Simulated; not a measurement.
**Stack of 1T-ZrSSe under alpha-Ga2Se3 ferroelectric layer, shifted by a third of the diagonal in a perpendicular field**

Aim: how the stack of 1T-ZrSSe under alpha-Ga2Se3 ferroelectric layer, shifted by a third of the diagonal screens a field along its normal, and what the field does to its bands. A positive field points along +c.

Method: plane-wave DFT, PBE-D3(BJ), built-in PAW.

Most raw output is cut from this account.

## Step 1: Starting point

The cell holds 8 atoms: 4 Se, 1 Zr, 1 S and 2 Ga. Cell: a = 3.790 Å, b = 3.790 Å, c = 56.822 Å, α = 90.0°, β = 90.0°, γ = 120.0°. Regions: layer 1: 1T-ZrSSe, 3 atoms (1 Se, 1 Zr and 1 S); layer 2: alpha-Ga2Se3 ferroelectric layer, 5 atoms (3 Se and 2 Ga). Vacuum lies along c.

## Step 2: Relaxation

The starting cell is a guess, so the in-plane lattice and the atoms are relaxed first, with the slab cut off from its images along the normal.

File input.yaml:

```yaml
crystal:
  lattice:
    - [3.79, 0.0, 0.0]
    - [-1.895, 3.2822362803, 0.0]
    - [0.0, 0.0, 56.8224062245]
  atoms:
    - { symbol: Se, position: [0.6666666667, 0.3333333333, 0.3862912794] }
    - { symbol: Zr, position: [0.0, 0.0, 0.417523338] }
    - { symbol: S, position: [0.3333333333, 0.6666666667, 0.4444066955] }
    - { symbol: Se, position: [0.3333333333, 0.6666666667, 0.4980827047] }
    - { symbol: Ga, position: [0.6666666667, 0.3333333333, 0.5198965651] }
    - { symbol: Se, position: [0.6666666667, 0.3333333333, 0.5624853986] }
    - { symbol: Ga, position: [0.0, 0.0, 0.5917103562] }
    - { symbol: Se, position: [0.3333333333, 0.6666666667, 0.6137087206] }
  periodic: [true, true, false]
kpoints:
  mp_grid: { grid: [12, 12, 1] }
hamiltonian:
  xc: pbe
  dispersion: d3bj
scf:
  occupations: { method: fermi_dirac, width: 0.05 }
  convergence: { dr2_threshold: 1.0e-09 }
relax:
  f_tol: 0.004
  max_steps: 90
  cell: {}
output:
  write_potential: true
  write_density: true
  volumetric_format: npy
```

Started as:

```
dft run input.yaml --threads 4 --pin off --max-ram 6144MiB --backend cpu --events-out ev --progress --plain --runs-dir out
```

Elapsed: 5.1 min, on 4 threads of Intel Xeon at 2.70GHz, shared host; peak memory 1.7 GiB.

The steps of the relaxation:

| step | energy less that of the first step (eV) | largest force component (eV/Å) | volume (Å³) |
| --- | --- | --- | --- |
| 1 | 0.0000 | 1.8393 | 706.85 |
| 2 | -0.3957 | 0.2704 | 699.94 |
| 3 | -0.4265 | 0.2512 | 697.30 |
| 4 | -0.4322 | 0.1405 | 693.06 |
| 5 | -0.4333 | 0.0372 | 691.31 |
| 6 | -0.4335 | 0.0281 | 691.47 |
| 7 | -0.4335 | 0.0050 | 691.40 |
| 8 | -0.4335 | 0.0003 | 691.42 |
| 9* | -0.4329 | 0.0002 | 691.42 |

Relaxation steps marked * repeat the geometry before them on a plane-wave basis chosen anew for their cell, so energy and pressure can jump there.

The run keeps the 6 symmetry operations that it works with, so distortions that break them were not tested.

```csv
cell as run,before,after,change
a (Å),3.790,3.748,-1.1 %
b (Å),3.790,3.748,-1.1 %
```

The atoms that moved most (Å, along periodic axes as changes of fractional coordinates times the final cell, across vacuum about the mean position):

```
atom     dx     dy      dz  length
  S3  0.000  0.000  -0.298   0.298
 Se4  0.000  0.000   0.213   0.213
 Zr2  0.000  0.000  -0.151   0.151
 Ga5  0.000  0.000   0.142   0.142
 Se6  0.000  0.000   0.066   0.066
 Se8  0.000  0.000   0.025   0.025
```

This step gave:

- energy at zero smearing: -34537.3825 eV

The lattice constant a goes from 3.790 to 3.748 Å.

## Step 3: Single point, field 0, start network

A sawtooth potential applies the field, turning back in the middle of the vacuum. With the dipole correction the typed value is the field outside the slab. The induced dipole is small, so the SCF threshold is tight.

The cell differs from the one that the last finished run ended in (c 56.822 → 30.949 Å).

File input.yaml:

```yaml
crystal:
  lattice:
    - [3.7483891223, 0.0, 0.0]
    - [-1.8741945612, 3.2462002032, 0.0]
    - [0.0, 0.0, 30.9486840303]
  atoms:
    - { symbol: Se, position: [0.6666666667, 0.3333333333, 0.2908039641] }
    - { symbol: Zr, position: [0.0, 0.0, 0.3433070036] }
    - { symbol: S, position: [0.3333333333, 0.6666666667, 0.3879089284] }
    - { symbol: Se, position: [0.3333333333, 0.6666666667, 0.5029786104] }
    - { symbol: Ga, position: [0.6666666667, 0.3333333333, 0.5407270611] }
    - { symbol: Se, position: [0.6666666667, 0.3333333333, 0.61646034] }
    - { symbol: Ga, position: [0.0, 0.0, 0.6680926242] }
    - { symbol: Se, position: [0.3333333333, 0.6666666667, 0.7091960359] }
kpoints:
  mp_grid: { grid: [12, 12, 1] }
  band_path:
    path: [[0, 0, 0], [0.5, 0, 0], [0.33333333, 0.33333333, 0], [0, 0, 0]]
    npoints: 16
hamiltonian:
  xc: pbe
  dispersion: d3bj
scf:
  occupations: { method: fermi_dirac, width: 0.02585 }
  convergence: { dr2_threshold: 1.0e-10 }
efield:
  axis: 3
  dipole_correction: true
  ramp_position: 0.97
  ramp_width: 0.06
  amplitude: 0
output:
  dos: { projected: true, e_range: [-6, 5] }
  write_potential: true
  write_density: true
  volumetric_format: npy
  elf: true
```

Wall time 43 s (4 threads); peak memory 1.4 GiB.

Numbers from this step:

```yaml
energy_at_zero_smearing: -34537.3839 eV
dipole_along_the_normal: -0.04581 e·Å
gap_along_the_path: 0.08087 eV
smallest_direct_gap_along_the_path: 0.4248 eV
step_between_the_vacuum_levels: 0.6812 eV
ionisation_energy_upper_face: 5.910 eV
electron_affinity_upper_face: 5.830 eV
ionisation_energy_lower_face: 5.229 eV
gap_the_smaller_of_path_and_mesh: 0.08087 eV
```

Running mean over a fixed 2.7 Å (it still follows the layers) of the planar mean; the ramp of the sawtooth is left out. Table of electron's electrostatic potential energy less the Fermi level by z:

| z (Å) | electron's electrostatic potential energy less the Fermi level (eV) |
| --- | --- |
| 4 | 5.18 |
| 5 | 5.18 |
| 6 | 5.14 |
| 7 | 4.41 |
| 8 | 1.59 |
| 9 | -2.70 |
| 10 | -7.47 |
| 11 | -8.46 |
| 12 | -4.56 |
| 13 | 0.630 |
| 14 | 2.23 |
| 15 | -1.04 |
| 16 | -4.11 |
| 17 | -2.91 |
| 18 | -1.27 |
| 19 | -1.22 |
| 20 | -3.20 |
| 21 | -3.57 |
| 22 | -1.55 |
| 23 | 2.24 |
| 24 | 5.15 |
| 25 | 5.83 |
| 26 | 5.86 |
| 27 | 5.86 |

The density of states has structure finer than the step of the table below, so its rows give means over 0.25 eV, whole bins alone (the curve runs from -6 to 2.02 eV). Peaks (eV: height): -4.350: 9.91, -4.150: 18.7, -4.020: 10.9, -3.410: 12.2, -3.240: 15.7, 1.770: 11.1, 1.880: 11.3.

Density of states against energy, zero at the Fermi level of the run, which the smearing sets inside the gap; means over each step:

| energy (eV) | density of states (states/eV a cell) |
| --- | --- |
| -5.75 | 0.699 |
| -5.50 | 0.587 |
| -5.25 | 0.774 |
| -5.00 | 1.84 |
| -4.75 | 3.90 |
| -4.50 | 3.98 |
| -4.25 | 8.77 |
| -4.00 | 6.93 |
| -3.75 | 5.49 |
| -3.50 | 7.93 |
| -3.25 | 7.69 |
| -3.00 | 3.97 |
| -2.75 | 6.10 |
| -2.50 | 6.05 |
| -2.25 | 6.54 |
| -2.00 | 7.66 |
| -1.75 | 5.97 |
| -1.50 | 4.79 |
| -1.25 | 5.54 |
| -1.00 | 2.05 |
| -0.75 | 4.04 |
| -0.50 | 2.93 |
| -0.25 | 2.01 |
| 0.00 | 0.557 |
| 0.25 | 1.49 |
| 0.50 | 2.20 |
| 0.75 | 3.15 |
| 1.00 | 1.56 |
| 1.25 | 1.93 |
| 1.50 | 3.90 |
| 1.75 | 5.66 |

Projected DOS per atom over height of the atomic layer and energy from the Fermi level. Layers: Se Zr S Se Ga Se Ga Se from below.

Ten even steps from '_' (0.00 states/eV) to '@' (2.31 states/eV), each cell a mean:
```
..@@..::--..--::
..**__....__....
__==____________
..@@..__________
__++____________
__..______..____
__________++__==
__________**__##
..__..____--__**
==__::..__--..##
%%..==--__--..--
%%..--++..==::--
==..::**..--..--
==....++..::....
++++@@==........
--++%%==..--....
++==%%==::::....
::::++==::++::::
::--++..________
__....__________
________________
____________..__
```
Columns: height of the atomic layer (Å) from 9 to 21.9 (not evenly spaced); rows upwards: energy from the Fermi level (eV) from -5.96 to 1.96.

The electronic bands at the labelled points (eV, zero at the Fermi level of the run, which the smearing sets inside the gap):

```csv
point,band 51,band 52,band 53,band 54,band 55,band 56,band 57,band 58
Γ,-0.37,-0.37,-0.23,-0.23,0.54,0.54,1.06,1.48
halfway,-1.55,-1.42,-1.21,-0.14,0.36,1.66,1.77,2.01
M,-2.07,-1.76,-1.25,-0.39,0.03,1.08,1.49,2.09
halfway,-2.43,-2.16,-1.63,-0.74,0.71,1.75,2.00,2.11
K,-2.61,-2.37,-2.21,-0.71,1.22,1.77,1.80,2.06
halfway,-1.55,-1.39,-1.04,-0.80,0.87,1.30,2.19,2.26
Γ,-0.37,-0.37,-0.23,-0.23,0.54,0.54,1.06,1.48
```

Electrostatic potential energy in the ca plane at fractional y = 0.333, with atoms of Se and Ga within 0.2 Å of it. With pseudopotentials it is smooth inside the atoms' cores, unlike the true potential.

Ten even steps from '0' (-20 eV) to '9' (7 eV), each cell a mean:
```
99999999999998743577777889999999887654578864
99999999999997211147888899999999987300036511
99999999999985145217888999999999986100015214
99999999999985145217888999999999986100005215
99999999999996212137888899999999987300036512
99999999999998633467777889999999887643468753
99999999999999887776566778999999877777788988
99999999999999998865446677899999866678899999
99999999999999998865445677899999866678899999
99999999999999988876556778999999877777889988
```
Columns run along c (16.0 Å, from fractional 0.11 to 0.62 of the cell; values clipped at the 3rd and 97th percentile), rows up along a (3.7 Å). Atoms in or near the plane, at fractional coordinates: Se at (0.29, 0.67), Ga at (0.54, 0.67), Se at (0.62, 0.67).

ELF in the ca plane at fractional y = 0.333, with atoms of Se and Ga within 0.2 Å of it. It is the smooth field of the valence electrons, not physical close to the nuclei.

Values, 6 rows by 16 columns, each cell a mean:
```
0.00 0.00 0.00 0.11 0.59 0.78 0.71 0.23 0.28 0.26 0.03 0.16 0.38 0.25 0.36 0.72
0.00 0.00 0.01 0.23 0.76 0.60 0.58 0.42 0.07 0.02 0.00 0.03 0.19 0.09 0.37 0.55
0.00 0.00 0.01 0.20 0.73 0.68 0.65 0.38 0.11 0.06 0.01 0.05 0.22 0.12 0.38 0.63
0.00 0.00 0.00 0.07 0.45 0.73 0.64 0.17 0.39 0.42 0.05 0.27 0.50 0.32 0.30 0.66
0.00 0.00 0.00 0.00 0.05 0.22 0.20 0.15 0.58 0.72 0.12 0.51 0.67 0.44 0.09 0.17
0.00 0.00 0.00 0.01 0.13 0.39 0.32 0.14 0.55 0.68 0.10 0.47 0.66 0.43 0.13 0.32
```
Columns run along c (16.0 Å, from fractional 0.11 to 0.62 of the cell), rows up along a (3.7 Å). Atoms in or near the plane, at fractional coordinates: Se at (0.29, 0.67), Ga at (0.54, 0.67), Se at (0.62, 0.67).

Valence density in the ca plane at fractional y = 0.333, with atoms of Se and Ga within 0.2 Å of it. It is the smooth field of the valence electrons, not physical close to the nuclei.

Ten steps, logarithmic in the rise over the least value, from '0' (0 e/Å³) to '9' (28 e/Å³), each cell a mean:
```
00000000000000000112221100000000000000111111
00000000000000000135532100000000000000124532
00000000000000001258962100000000000000138973
00000000000000001259962100000000000000138973
00000000000000000136642100000000000000124642
00000000000000000112221100000000000000112211
00000000000000000001111111111100000001111100
00000000000000000000000111121100000011111000
00000000000000000000000111122100000011111000
00000000000000000001111111111100000001111100
```
Columns run along c (16.0 Å, from fractional 0.06 to 0.58 of the cell), rows up along a (3.7 Å). Atoms in or near the plane, at fractional coordinates: Se at (0.29, 0.67), Ga at (0.54, 0.67).

The gap is 0.08 eV, with the valence edge 5.91 eV and the conduction edge 5.83 eV under the upper vacuum level.

## Step 4: Atoms held, field 0.1 V/Å

Changes to input.yaml since step 3:

```diff
@@ -28,7 +28,6 @@
   dipole_correction: true
-  ramp_position: 0.97
-  ramp_width: 0.06
-  amplitude: 0
+  ramp_position: 0.9645
+  ramp_width: 0.0711
+  amplitude: 0.1
 output:
-  dos: { projected: true, e_range: [-6, 5] }
   write_potential: true
@@ -36,2 +35 @@
   volumetric_format: npy
-  elf: true
```

Run time: 45 s. Hardware: 4 threads; peak memory 1.2 GiB; 2.8 min of CPU time.

The dipole is 0.0538 e·Å, 0.0996 e·Å from its value without field, and the gap 0.059 eV.

## Step 5: Atoms held, field -0.1 V/Å

Changes to input.yaml since step 4:

```diff
@@ -30,3 +30,3 @@
   ramp_width: 0.0711
-  amplitude: 0.1
+  amplitude: -0.1
 output:
```

It took 47 s on 4 threads; peak memory 1.3 GiB.

The dipole is -0.145 e·Å, -0.0991 e·Å from its value without field, and the gap 0.111 eV.

## Step 6: Response, atoms held

This step: plane-wave DFT, PBE-D3(BJ), built-in PAW; response to a field along the normal, atoms held.

The dipoles give the slope, and the difference of two potentials shows where the field is screened.

Numbers from this step:

* equivalent conductor thickness p/(ε₀AE): 14.77 Å
* distance between the outer atoms: 12.95 Å

Table of dipole of the cell by applied field:

```csv
applied field (V/Å),dipole of the cell (e·Å)
-0.1000,-0.145
0.0000,-0.0458
0.1000,0.0538
```

Local field over the applied field, running mean. From the potentials at -0.1 and 0.1 V/Å; running mean over 2.8 Å. Table of local field over applied field by z:

| z (Å) | local field over applied field |
| --- | --- |
| 5 | 0.996 |
| 6 | 0.963 |
| 7 | 0.795 |
| 8 | 0.485 |
| 9 | 0.179 |
| 10 | 0.0486 |
| 11 | 0.0251 |
| 12 | 0.0398 |
| 13 | 0.0530 |
| 14 | 0.0604 |
| 15 | 0.0378 |
| 16 | 0.0130 |
| 17 | -6.6e-4 |
| 18 | -0.00689 |
| 19 | 0.0162 |
| 20 | 0.0303 |
| 21 | 0.0568 |
| 22 | 0.185 |
| 23 | 0.494 |
| 24 | 0.801 |
| 25 | 0.962 |
| 26 | 0.995 |

Electrons, planar mean, per unit field. Table of induced electron density by z:

z (Å), induced electron density (e/Å³ per V/Å) and a bar from the least value:
```
      4.5    0.00000 ##############
      5.0    0.00001 ##############
      5.5    0.00005 ###############
      6.0    0.00014 ###############
      6.5    0.00040 ################
      7.0    0.00106 ###################
      7.5    0.00240 #########################
      8.0    0.00360 ##############################
      8.5    0.00204 #######################
      9.0    0.00066 #################
      9.5    0.00082 ##################
     10.0   -0.00033 #############
     10.5   -0.00042 #############
     11.0   -0.00001 ##############
     11.5    0.00048 ################
     12.0    0.00008 ###############
     12.5   -0.00038 #############
     13.0   -0.00046 ############
     13.5   -0.00015 ##############
     14.0    0.00019 ###############
     14.5    0.00044 ################
     15.0    0.00029 ################
     15.5    0.00011 ###############
     16.0    0.00003 ###############
     16.5   -0.00011 ##############
     17.0   -0.00005 ##############
     17.5    0.00030 ################
     18.0    0.00020 ###############
     18.5   -0.00005 ##############
     19.0   -0.00030 #############
     19.5   -0.00074 ###########
     20.0   -0.00045 ############
     20.5    0.00081 ##################
     21.0    0.00086 ##################
     21.5   -0.00079 ###########
     22.0   -0.00138 ########
     22.5   -0.00206 #####
     23.0   -0.00331 
     23.5   -0.00228 ####
     24.0   -0.00105 ##########
     24.5   -0.00041 #############
     25.0   -0.00015 ##############
     25.5   -0.00005 ##############
     26.0   -0.00002 ##############
     26.5    0.00000 ##############
```

The smaller of the gaps on the path and on the k-mesh, counted as 0 under 0.03 eV. The gap by applied field:

```csv
applied field (V/Å),gap (eV)
-0.1000,0.111
0.0000,0.0809
0.1000,0.0586
```

By hand: between -0.1 and 0.1 V/Å the dipole changes by 0.1987 e·Å, a slope of 0.9935 e·Å²/V. A perfect conductor of thickness t has p = ε₀AEt, so t = 180.95 × 0.9935 / 12.168 = 14.77 Å (e/ε₀ = 180.95 V·Å, A in Å²).

The induced dipole is that of a conductor 14.77 Å thick.

## Step 7: Results

| Property | Result |
| --- | --- |
| gap without field | 0.0809 eV |
| ionisation energy, upper face | 5.91 eV |
| electron affinity, upper face | 5.83 eV |
| step between the vacuum levels | 0.681 eV |
| equivalent conductor thickness, atoms held | 14.8 Å |

What this shows: The induced dipole equals that of a perfect conductor 14.77 Å thick, while the outer atoms lie 12.95 Å apart; an out-of-plane ε follows only once a thickness t is chosen, by 1 − 1/ε = 14.77 Å / t. The two faces differ: the vacuum level above lies 0.68 eV higher than the one below. The gap goes from 0.08 eV to 0.11 eV at -0.1 V/Å. Semilocal functionals give gaps that are too small, and excitons are not included. Spin-orbit coupling is left out.

[Logs are printed without paths, hosts, clocks, repeated set-up lines and the standing remarks that a program may print on its own settings, such as how far it seeks lower states.]

[Hosts, paths, dates, database ids (printed as entryN), source tags and the programs' standing remarks are cut or masked in the printed files.]

[Maps of the electrostatic potential energy from the program leave out the sawtooth potential of an applied field or a dipole correction, so their vacuum need not be flat; planar profiles and work functions include it.]

[The density of states shown here was stored with 400 of the rows of the run's finer table, so its peaks can read low, often by over a quarter, or be missed, and its means over a window can be off by a tenth or more.]
